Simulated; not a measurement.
```
! title: CdAsPd3, from a guessed structure to a relaxed one
! method: DFT, PBE, plane-wave PAW, default files, scalar-relativistic, no spin, cell and ions relaxed at zero pressure (and 1 further level or step)
! program: unnamed code
! settings of one run: cutoff 420 eV, 6×6×6 k-mesh, Fermi-Dirac occupations, smearing width 0.05 eV
! cost: 2 runs, 18 s in all on 4 threads of Arm Neoverse V1, shared host (the runs of this entry)
! notes: Bands cross the Fermi level, so it is a metal or semimetal at this level. The electron count is odd, which forces that without spin polarisation or a larger cell. The runs have no spin, and magnetism wasn’t tested.
! space group, relaxed: Pm-3m
! conventional cell: a = 4.655, b = 4.655, c = 4.655 Å; α = 90.0°, β = 90.0°, γ = 90.0°
! volume per atom: 20.18 Å³ (guess 15.71)
CELL_PARAMETERS angstrom
4.65528 0.00000 0.00000
0.00000 4.65528 0.00000
0.00000 0.00000 4.65528
ATOMIC_POSITIONS crystal
Cd 0.00000 0.00000 0.00000
Pd 0.50000 0.50000 0.00000
Pd 0.50000 0.00000 0.50000
Pd 0.00000 0.50000 0.50000
As 0.50000 0.50000 0.50000
```

[Logs are printed without paths, hosts, clocks, repeated set-up lines and the standing remarks that a program may print on its own settings, such as how far it seeks lower states.]

[Hosts, paths, dates, database ids (printed as entryN), source tags and the programs' standing remarks are cut or masked in the printed files.]
